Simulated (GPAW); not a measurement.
# Screening of a field by 1T-MgBr2 monolayer

Aim: the dipole that a field along the normal induces in 1T-MgBr2 monolayer.

Program: GPAW 26.7.0. Level of theory: GPAW, PAW setups; layer in a repeated cell with vacuum, relaxation of atoms and in-plane cell, in the first sound run; inputs show where later runs differ. Results are calculated unless marked as measured.

This is a report of a sequence of runs, with most program output left out.

### 1. The starting structure

The cell holds 3 atoms: 2 Br and 1 Mg. Its edges and angles: a = 3.880 Å, b = 3.880 Å, c = 16.476 Å, α = 90.0°, β = 90.0°, γ = 120.0°. Vacuum lies along c.

### 2. Relaxing the atoms

Forces are removed first; all later runs use this geometry.

The input, run.py:

```python
import json
import numpy as np
from ase import Atoms
from ase.filters import FrechetCellFilter
from ase.optimize import BFGS
from gpaw import GPAW, PW

slab = Atoms(
    ['Br', 'Mg', 'Br'],
    positions=[
        [1.94000, 1.12006, 7.00000],
        [0.00000, 0.00000, 8.23811],
        [-0.00000, 2.24012, 9.47621]],
    cell=[[3.88, 0.0, 0.0], [-1.94, 3.36018, 0.0], [0.0, 0.0, 16.4762]],
    pbc=[True, True, True])

slab.calc = GPAW(mode=PW(600), xc='PBE', kpts={'size': (9, 9, 1), 'gamma': True},
                 occupations={'name': 'fermi-dirac', 'width': 0.05}, nbands='200%',
                 convergence={'density': 1e-05}, maxiter=200,
                 symmetry={'tolerance': 1e-3}, txt='slab.txt')
result = {}
# The in-plane cell is free; stress needs a cell that repeats along all three vectors
path = []
opt = BFGS(FrechetCellFilter(slab, mask=[1, 1, 0, 0, 0, 1]), maxstep=0.2)
opt.attach(lambda: path.append((slab.get_potential_energy(), slab.positions.tolist(), slab.get_forces().tolist())))
result['relaxed'] = bool(opt.run(fmax=0.02, steps=45))
result['path'] = path
result['cell'] = slab.cell.tolist()
print('in-plane lattice', slab.cell.cellpar().round(4)[[0, 1, 5]])
energy = slab.get_potential_energy()
fermi = slab.calc.get_fermi_level()
v = slab.calc.get_electrostatic_potential().mean((0, 1)) - fermi
n = slab.calc.get_pseudo_density().mean((0, 1))
L = slab.cell[2, 2]
z = np.arange(len(v)) * L / len(v)
low, high = slab.positions[:, 2].min(), slab.positions[:, 2].max()
below, above = np.interp([low - 4.8, high + 4.8], z, v)
slopes = [np.interp(x, z, np.gradient(v, z)) for x in (low - 4.8, high + 4.8)]
eps = np.array([[slab.calc.get_eigenvalues(k, s) for k in range(len(slab.calc.get_ibz_k_points()))]
                for s in range(slab.calc.get_number_of_spins())]) - fermi
top, bottom = eps[eps < 0].max(), eps[eps > 0].min()
dipole = slab.get_dipole_moment()[2]
print(f'energy {energy:.4f} eV, Fermi level {fermi:.4f} eV, dipole {dipole:.5f} e A')
print(f'potential 4.8 A off the faces, from the Fermi level: lower {below:.4f} eV, upper {above:.4f} eV')
print(f'slope of the potential there: lower {slopes[0]:.5f}, upper {slopes[1]:.5f} eV/A')
print(f'nearest levels on the mesh: {top:.4f} and {bottom:.4f} eV')
print('magnetic moment', round(slab.get_magnetic_moment(), 3))
result.update(energy=energy, fermi=fermi, dipole=dipole, below=below, above=above, slopes=slopes, edges=[top, bottom],
              z=z.tolist(), v=v.tolist(), n=n.tolist(), positions=slab.positions.tolist(),
              forces=slab.get_forces(apply_constraint=False).tolist(), moments=slab.get_magnetic_moments().tolist())
json.dump(result, open('result.json', 'w'))
```

On the command line:

```
$ OMP_NUM_THREADS=1 OPENBLAS_NUM_THREADS=1 python run.py
```

Wall time 3.9 min (1 thread of INTEL XEON PLATINUM 8581C at 2.10GHz (Emerald Rapids), shared host); peak memory 0.34 GiB.

This step gave:

```yaml
dipole_along_the_normal: 8.35e-5 e·Å
levels_nearest_the_fermi_level_on_the_mesh: -2.045, 2.731 eV from the Fermi level
```

The electrostatic potential energy of an electron (without an applied field's), less the Fermi level, planar mean by z:

| z (Å) | electrostatic potential energy of an electron (without an applied field's), less the Fermi level, planar mean (eV) |
| --- | --- |
| 0 | 5.37 |
| 1 | 5.37 |
| 2 | 5.37 |
| 3 | 5.37 |
| 4 | 5.36 |
| 5 | 5.20 |
| 6 | 1.15 |
| 7 | -8.98 |
| 8 | -4.77 |
| 9 | -2.61 |
| 10 | -8.28 |
| 11 | 4.56 |
| 12 | 5.34 |
| 13 | 5.37 |
| 14 | 5.37 |
| 15 | 5.37 |
| 16 | 5.37 |

The pseudo valence density, planar mean oscillates, so the rows of the table below give means over windows of 1 Å about each position, cut where the curve ends. Its maxima inside the range that stand out by 2 % of the span (Å: e/Å³): 7.0: 0.339, 8.2: 1.09, 9.4: 0.339. Its minima: 7.6: 0.238, 8.9: 0.238.

Table of pseudo valence density, planar mean by z; means over each step:

| z (Å) | pseudo valence density, planar mean (e/Å³) |
| --- | --- |
| 3 | 2.6e-5 |
| 4 | 6.3e-4 |
| 5 | 0.0153 |
| 6 | 0.194 |
| 7 | 0.309 |
| 8 | 0.630 |
| 9 | 0.335 |
| 10 | 0.290 |
| 11 | 0.0656 |
| 12 | 0.00281 |
| 13 | 1.2e-4 |
| 14 | 5.0e-6 |

The relaxation lowered the energy of the cell by 0.475 eV (energies extrapolated to zero smearing; the optimiser's log prints free energies). The largest force left on a free atom is 0.0093 eV/Å.

### 3. Plane waves, PBE

With the geometry fixed, the planar mean of the potential gives the vacuum level on each side.

This step: GPAW, PAW setups; slab in vacuum (GPAW 26.7.0).

The cell differs from the one that the last finished run ended in (c 16.476 → 17.020 Å).

Edit run.py of step 2 so:

```diff
@@ -3,4 +3,2 @@
 from ase import Atoms
-from ase.filters import FrechetCellFilter
-from ase.optimize import BFGS
 from gpaw import GPAW, PW
@@ -10,21 +8,14 @@
     positions=[
-        [1.94000, 1.12006, 7.00000],
-        [0.00000, 0.00000, 8.23811],
-        [-0.00000, 2.24012, 9.47621]],
-    cell=[[3.88, 0.0, 0.0], [-1.94, 3.36018, 0.0], [0.0, 0.0, 16.4762]],
-    pbc=[True, True, True])
+        [1.93905, 1.11951, 7.00000],
+        [0.00000, 0.00000, 8.50980],
+        [0.00000, 2.23902, 10.01960]],
+    cell=[[3.8781, 0.0, 0.0], [-1.93905, 3.35854, 0.0], [0.0, 0.0, 17.0196]],
+    pbc=[True, True, False])
 
-slab.calc = GPAW(mode=PW(600), xc='PBE', kpts={'size': (9, 9, 1), 'gamma': True},
+slab.calc = GPAW(mode=PW(400), xc='PBE', kpts={'size': (9, 9, 1), 'gamma': True},
                  occupations={'name': 'fermi-dirac', 'width': 0.05}, nbands='200%',
                  convergence={'density': 1e-05}, maxiter=200,
+                 poissonsolver={'dipolelayer': 'xy'},
                  symmetry={'tolerance': 1e-3}, txt='slab.txt')
 result = {}
-# The in-plane cell is free; stress needs a cell that repeats along all three vectors
-path = []
-opt = BFGS(FrechetCellFilter(slab, mask=[1, 1, 0, 0, 0, 1]), maxstep=0.2)
-opt.attach(lambda: path.append((slab.get_potential_energy(), slab.positions.tolist(), slab.get_forces().tolist())))
-result['relaxed'] = bool(opt.run(fmax=0.02, steps=45))
-result['path'] = path
-result['cell'] = slab.cell.tolist()
-print('in-plane lattice', slab.cell.cellpar().round(4)[[0, 1, 5]])
 energy = slab.get_potential_energy()
```

It took 16 s on 1 thread; peak memory 0.19 GiB.

This step gave:

- dipole along the normal: -2.54e-5 e·Å
- levels nearest the Fermi level on the mesh: -2.470, 2.306 eV from the Fermi level
- upper work function: 4.946 eV
- lower work function: 4.946 eV
- upper ionisation energy: 7.416 eV

Table of electrostatic potential energy of an electron (without an applied field's), less the Fermi level, planar mean by z:

| z (Å) | electrostatic potential energy of an electron (without an applied field's), less the Fermi level, planar mean (eV) |
| --- | --- |
| 0.0 | 4.95 |
| 0.5 | 4.95 |
| 1.0 | 4.95 |
| 1.5 | 4.95 |
| 2.0 | 4.95 |
| 2.5 | 4.95 |
| 3.0 | 4.95 |
| 3.5 | 4.95 |
| 4.0 | 4.94 |
| 4.5 | 4.93 |
| 5.0 | 4.87 |
| 5.5 | 4.58 |
| 6.0 | 3.12 |
| 6.5 | -3.13 |
| 7.0 | -12.0 |
| 7.5 | -5.46 |
| 8.0 | -3.25 |
| 8.5 | -6.25 |
| 9.0 | -3.36 |
| 9.5 | -5.16 |
| 10.0 | -12.1 |
| 10.5 | -3.56 |
| 11.0 | 3.00 |
| 11.5 | 4.56 |
| 12.0 | 4.87 |
| 12.5 | 4.93 |
| 13.0 | 4.94 |
| 13.5 | 4.95 |
| 14.0 | 4.95 |
| 14.5 | 4.95 |
| 15.0 | 4.95 |
| 15.5 | 4.95 |
| 16.0 | 4.95 |
| 16.5 | 4.95 |

The pseudo valence density, planar mean by z:

| z (Å) | pseudo valence density, planar mean (e/Å³) |
| --- | --- |
| 0.00 | 0 |
| 0.64 | 0 |
| 1.06 | 0 |
| 1.70 | 0 |
| 2.34 | 1.8e-6 |
| 2.98 | 5.7e-6 |
| 3.40 | 2.4e-5 |
| 4.04 | 1.9e-4 |
| 4.68 | 0.00148 |
| 5.32 | 0.0116 |
| 5.74 | 0.0452 |
| 6.38 | 0.245 |
| 7.02 | 0.300 |
| 7.45 | 0.335 |
| 8.08 | 0.343 |
| 8.72 | 0.768 |
| 9.36 | 0.281 |
| 9.79 | 0.331 |
| 10.42 | 0.307 |
| 11.06 | 0.0870 |
| 11.49 | 0.0230 |
| 12.13 | 0.00293 |
| 12.76 | 3.8e-4 |
| 13.40 | 5.1e-5 |
| 13.83 | 1.4e-5 |
| 14.47 | 0 |
| 15.10 | 1.1e-6 |
| 15.74 | 0 |
| 16.17 | 0 |
| 16.81 | 0 |

The layer is gapped, so the Fermi level lies somewhere inside the gap, set by smearing and numerics, and these work functions are no property of the material; the band edges below the vacuum level are. The potential is flat to 1.4e-5 eV/Å where it is read, so the vacuum is wide enough.

### 4. In a field

A uniform field along the normal polarises the slab; the atoms stay fixed, so this is the electronic response alone.

Edit run.py of step 3 so:

```diff
@@ -4,2 +4,3 @@
 from gpaw import GPAW, PW
+from gpaw.external import ConstantElectricField
 
@@ -18,2 +19,3 @@
                  poissonsolver={'dipolelayer': 'xy'},
+                 external=ConstantElectricField(-0.2, [0, 0, 1]),
                  symmetry={'tolerance': 1e-3}, txt='slab.txt')
```

Wall time 56 s (1 thread); peak memory 0.26 GiB.

This step gave:

```yaml
dipole_along_the_normal: -0.06284 e·Å
levels_nearest_the_fermi_level_on_the_mesh: -2.236, 2.517 eV from the Fermi level
potential_below_the_slab_the_applied_field_s_own_ramp_left_out: 4.734 eV from the Fermi level
potential_above_the_slab_the_applied_field_s_own_ramp_left_out: 5.607 eV from the Fermi level
```

Electrostatic potential energy of an electron (without an applied field's), less the Fermi level, planar mean against z:

z (Å), electrostatic potential energy of an electron (without an applied field's), less the Fermi level, planar mean (eV) and a bar from the least value:
```
        0        5.2 #############################
        1        4.7 #############################
        2        4.7 #############################
        3        4.7 #############################
        4        4.7 #############################
        5        4.7 ############################
        6        3.0 #########################
        7      -12.0 
        8       -3.1 ###############
        9       -3.1 ###############
       10      -11.6 #
       11        3.6 ###########################
       12        5.5 ##############################
       13        5.6 ##############################
       14        5.6 ##############################
       15        5.6 ##############################
       16        5.6 ##############################
```

Force by atom:

| atom | x (eV/Å) | y (eV/Å) | z (eV/Å) | size |
| --- | --- | --- | --- | --- |
| Br1 | 0.0000 | 0.0000 | 0.0562 | 0.0562 |
| Mg2 | 0.0000 | 0.0000 | -0.0976 | 0.0976 |
| Br3 | 0.0000 | 0.0000 | 0.0415 | 0.0415 |

The dipole is now -0.0628 e Å, against -2.5e-5 in the run without a field.

### 5. Field on

Edit run.py of step 4 so:

```diff
@@ -19,3 +19,3 @@
                  poissonsolver={'dipolelayer': 'xy'},
-                 external=ConstantElectricField(-0.2, [0, 0, 1]),
+                 external=ConstantElectricField(-0.1, [0, 0, 1]),
                  symmetry={'tolerance': 1e-3}, txt='slab.txt')
```

It took 53 s on 1 thread; peak memory 0.26 GiB.

This step gave:

```yaml
dipole_along_the_normal: -0.03142 e·Å
levels_nearest_the_fermi_level_on_the_mesh: -2.205, 2.565 eV from the Fermi level
potential_below_the_slab_the_applied_field_s_own_ramp_left_out: 4.991 eV from the Fermi level
potential_above_the_slab_the_applied_field_s_own_ramp_left_out: 5.427 eV from the Fermi level
```

Table of electrostatic potential energy of an electron (without an applied field's), less the Fermi level, planar mean by z:

| z (Å) | electrostatic potential energy of an electron (without an applied field's), less the Fermi level, planar mean (eV) |
| --- | --- |
| 0 | 5.21 |
| 1 | 4.99 |
| 2 | 4.99 |
| 3 | 4.99 |
| 4 | 4.99 |
| 5 | 4.92 |
| 6 | 3.19 |
| 7 | -11.8 |
| 8 | -3.02 |
| 9 | -3.07 |
| 10 | -11.7 |
| 11 | 3.45 |
| 12 | 5.35 |
| 13 | 5.42 |
| 14 | 5.43 |
| 15 | 5.43 |
| 16 | 5.43 |

The dipole is now -0.0314 e Å, against -2.5e-5 in the run without a field.

### 6. In a field

Edit run.py of step 5 so:

```diff
@@ -19,3 +19,3 @@
                  poissonsolver={'dipolelayer': 'xy'},
-                 external=ConstantElectricField(-0.1, [0, 0, 1]),
+                 external=ConstantElectricField(-0.05, [0, 0, 1]),
                  symmetry={'tolerance': 1e-3}, txt='slab.txt')
```

The job ended after 56 s (1 thread; peak memory 0.26 GiB).

Electrostatic potential energy of an electron (without an applied field's), less the Fermi level, planar mean against z:

| z (Å) | electrostatic potential energy of an electron (without an applied field's), less the Fermi level, planar mean (eV) |
| --- | --- |
| 0.0 | 5.22 |
| 0.5 | 5.12 |
| 1.0 | 5.12 |
| 1.5 | 5.12 |
| 2.0 | 5.12 |
| 2.5 | 5.12 |
| 3.0 | 5.12 |
| 3.5 | 5.11 |
| 4.0 | 5.11 |
| 4.5 | 5.10 |
| 5.0 | 5.04 |
| 5.5 | 4.75 |
| 6.0 | 3.30 |
| 6.5 | -2.93 |
| 7.0 | -11.8 |
| 7.5 | -5.22 |
| 8.0 | -2.99 |
| 8.5 | -5.97 |
| 9.0 | -3.07 |
| 9.5 | -4.85 |
| 10.0 | -11.8 |
| 10.5 | -3.20 |
| 11.0 | 3.37 |
| 11.5 | 4.94 |
| 12.0 | 5.25 |
| 12.5 | 5.32 |
| 13.0 | 5.33 |
| 13.5 | 5.33 |
| 14.0 | 5.33 |
| 14.5 | 5.33 |
| 15.0 | 5.33 |
| 15.5 | 5.33 |
| 16.0 | 5.33 |
| 16.5 | 5.33 |

### 7. In a field

Edit run.py of step 6 so:

```diff
@@ -19,3 +19,3 @@
                  poissonsolver={'dipolelayer': 'xy'},
-                 external=ConstantElectricField(-0.05, [0, 0, 1]),
+                 external=ConstantElectricField(0.05, [0, 0, 1]),
                  symmetry={'tolerance': 1e-3}, txt='slab.txt')
```

The job ended after 54 s (1 thread; peak memory 0.26 GiB).

The electrostatic potential energy of an electron (without an applied field's), less the Fermi level, planar mean by z:

| z (Å) | electrostatic potential energy of an electron (without an applied field's), less the Fermi level, planar mean (eV) |
| --- | --- |
| 0.0 | 5.22 |
| 0.5 | 5.33 |
| 1.0 | 5.33 |
| 1.5 | 5.33 |
| 2.0 | 5.33 |
| 2.5 | 5.33 |
| 3.0 | 5.33 |
| 3.5 | 5.33 |
| 4.0 | 5.33 |
| 4.5 | 5.32 |
| 5.0 | 5.26 |
| 5.5 | 4.96 |
| 6.0 | 3.49 |
| 6.5 | -2.77 |
| 7.0 | -11.7 |
| 7.5 | -5.14 |
| 8.0 | -2.95 |
| 8.5 | -5.97 |
| 9.0 | -3.10 |
| 9.5 | -4.92 |
| 10.0 | -11.9 |
| 10.5 | -3.36 |
| 11.0 | 3.18 |
| 11.5 | 4.73 |
| 12.0 | 5.04 |
| 12.5 | 5.10 |
| 13.0 | 5.11 |
| 13.5 | 5.11 |
| 14.0 | 5.12 |
| 14.5 | 5.12 |
| 15.0 | 5.12 |
| 15.5 | 5.12 |
| 16.0 | 5.12 |
| 16.5 | 5.12 |

### 8. Field on

Edit run.py of step 7 so:

```diff
@@ -19,3 +19,3 @@
                  poissonsolver={'dipolelayer': 'xy'},
-                 external=ConstantElectricField(0.05, [0, 0, 1]),
+                 external=ConstantElectricField(0.1, [0, 0, 1]),
                  symmetry={'tolerance': 1e-3}, txt='slab.txt')
```

The job ended after 54 s (1 thread; peak memory 0.26 GiB).

Table of electrostatic potential energy of an electron (without an applied field's), less the Fermi level, planar mean by z:

| z (Å) | electrostatic potential energy of an electron (without an applied field's), less the Fermi level, planar mean (eV) |
| --- | --- |
| 0.0 | 5.21 |
| 0.5 | 5.43 |
| 1.0 | 5.43 |
| 1.5 | 5.43 |
| 2.0 | 5.43 |
| 2.5 | 5.43 |
| 3.0 | 5.43 |
| 3.5 | 5.43 |
| 4.0 | 5.42 |
| 4.5 | 5.41 |
| 5.0 | 5.35 |
| 5.5 | 5.05 |
| 6.0 | 3.57 |
| 6.5 | -2.70 |
| 7.0 | -11.6 |
| 7.5 | -5.12 |
| 8.0 | -2.95 |
| 8.5 | -5.99 |
| 9.0 | -3.13 |
| 9.5 | -4.97 |
| 10.0 | -12.0 |
| 10.5 | -3.45 |
| 11.0 | 3.07 |
| 11.5 | 4.61 |
| 12.0 | 4.92 |
| 12.5 | 4.98 |
| 13.0 | 4.99 |
| 13.5 | 4.99 |
| 14.0 | 4.99 |
| 14.5 | 4.99 |
| 15.0 | 4.99 |
| 15.5 | 4.99 |
| 16.0 | 4.99 |
| 16.5 | 4.99 |

The dipole is now 0.0314 e Å, against -2.5e-5 in the run without a field.

### 9. Field on

Edit run.py of step 8 so:

```diff
@@ -19,3 +19,3 @@
                  poissonsolver={'dipolelayer': 'xy'},
-                 external=ConstantElectricField(0.1, [0, 0, 1]),
+                 external=ConstantElectricField(0.2, [0, 0, 1]),
                  symmetry={'tolerance': 1e-3}, txt='slab.txt')
```

The job ended after 56 s (1 thread; peak memory 0.26 GiB).

The dipole is now 0.0628 e Å, against -2.5e-5 in the run without a field.

### 10. Field on

Edit run.py of step 9 so:

```diff
@@ -19,3 +19,3 @@
                  poissonsolver={'dipolelayer': 'xy'},
-                 external=ConstantElectricField(0.2, [0, 0, 1]),
+                 external=ConstantElectricField(0.3, [0, 0, 1]),
                  symmetry={'tolerance': 1e-3}, txt='slab.txt')
```

It took 56 s on 1 thread; peak memory 0.26 GiB.

Table of electrostatic potential energy of an electron (without an applied field's), less the Fermi level, planar mean by z:

| z (Å) | electrostatic potential energy of an electron (without an applied field's), less the Fermi level, planar mean (eV) |
| --- | --- |
| 0.0 | 5.13 |
| 0.5 | 5.79 |
| 1.0 | 5.79 |
| 1.5 | 5.79 |
| 2.0 | 5.79 |
| 2.5 | 5.79 |
| 3.0 | 5.79 |
| 3.5 | 5.79 |
| 4.0 | 5.79 |
| 4.5 | 5.77 |
| 5.0 | 5.71 |
| 5.5 | 5.39 |
| 6.0 | 3.88 |
| 6.5 | -2.46 |
| 7.0 | -11.5 |
| 7.5 | -5.05 |
| 8.0 | -2.97 |
| 8.5 | -6.06 |
| 9.0 | -3.28 |
| 9.5 | -5.20 |
| 10.0 | -12.3 |
| 10.5 | -3.85 |
| 11.0 | 2.61 |
| 11.5 | 4.12 |
| 12.0 | 4.41 |
| 12.5 | 4.47 |
| 13.0 | 4.48 |
| 13.5 | 4.48 |
| 14.0 | 4.48 |
| 14.5 | 4.48 |
| 15.0 | 4.48 |
| 15.5 | 4.48 |
| 16.0 | 4.48 |
| 16.5 | 4.48 |

The dipole is now 0.0943 e Å, against -2.5e-5 in the run without a field.

### 11. The series

The members are put on one axis.

This step: induced dipole against applied field (GPAW 26.7.0).

Table of dipole along the normal by field:

| field (V/Å) | dipole along the normal (e·Å) |
| --- | --- |
| -0.200 | -0.0628 |
| -0.100 | -0.0314 |
| -0.050 | -0.0157 |
| 0.000 | -2.5e-5 |
| 0.050 | 0.0157 |
| 0.100 | 0.0314 |
| 0.200 | 0.0628 |
| 0.300 | 0.0943 |

### 12. A changed run

One more run, with changed settings.

This step: GPAW, PAW setups; slab in vacuum (GPAW 26.7.0).

Edit run.py of step 10 so:

```diff
@@ -4,3 +4,2 @@
 from gpaw import GPAW, PW
-from gpaw.external import ConstantElectricField
 
@@ -17,5 +16,4 @@
                  occupations={'name': 'fermi-dirac', 'width': 0.05}, nbands='200%',
-                 convergence={'density': 1e-05}, maxiter=200,
+                 convergence={'density': 1e-05}, maxiter=6,
                  poissonsolver={'dipolelayer': 'xy'},
-                 external=ConstantElectricField(0.3, [0, 0, 1]),
                  symmetry={'tolerance': 1e-3}, txt='slab.txt')
```

It took 9.3 s on 1 thread; peak memory 0.19 GiB.

The run stopped without converging, so none of its numbers is a property of the system.

The fault put into the input: too few SCF iterations (maxiter = 6).

### 13. What came out

| Property | Result |
| --- | --- |
| work function, both faces (Fermi level placed in the gap by the smearing) | 4.95 eV |
| ionisation energy from the upper face (highest filled level on the mesh) | 7.42 eV |
| electron affinity from the upper face (lowest empty Kohn-Sham level on the mesh) | 2.64 eV |
| dipole along the normal | -2.5e-5 e Å, near the numerical noise |
| induced dipole per field | 0.314 e Å per V/Å |
| out-of-plane polarisability per area, α/(ε0 A) | 4.37 Å |

**Reading.** The field induces 0.314 e Å per V/Å, a polarisable thickness α/(ε0 A) of 4.37 Å beside 3.02 Å between the outermost nuclei. A perfect conductor would give the distance between its two image planes; a dielectric of thickness t gives t(1 - 1/ε). The levels nearest the Fermi level on the mesh lie 4.78 eV apart, so the slab is gapped there: the smearing puts the Fermi level inside the gap, and from either face the ionisation energy is the work function plus 2.5 eV. Both are Kohn-Sham levels on the mesh, and semilocal gaps are too small, so the affinity tends to come out too large and the ionisation energy too small. The induced dipole is linear in the field over this range. The layer's cell and atoms come from the relaxation; spin-orbit coupling and temperature are left out.

[Logs are printed without paths, hosts, clocks, repeated set-up lines and the standing remarks that a program may print on its own settings, such as how far it seeks lower states.]

[Hosts, paths, dates, database ids (printed as entryN), source tags and the programs' standing remarks are cut or masked in the printed files.]
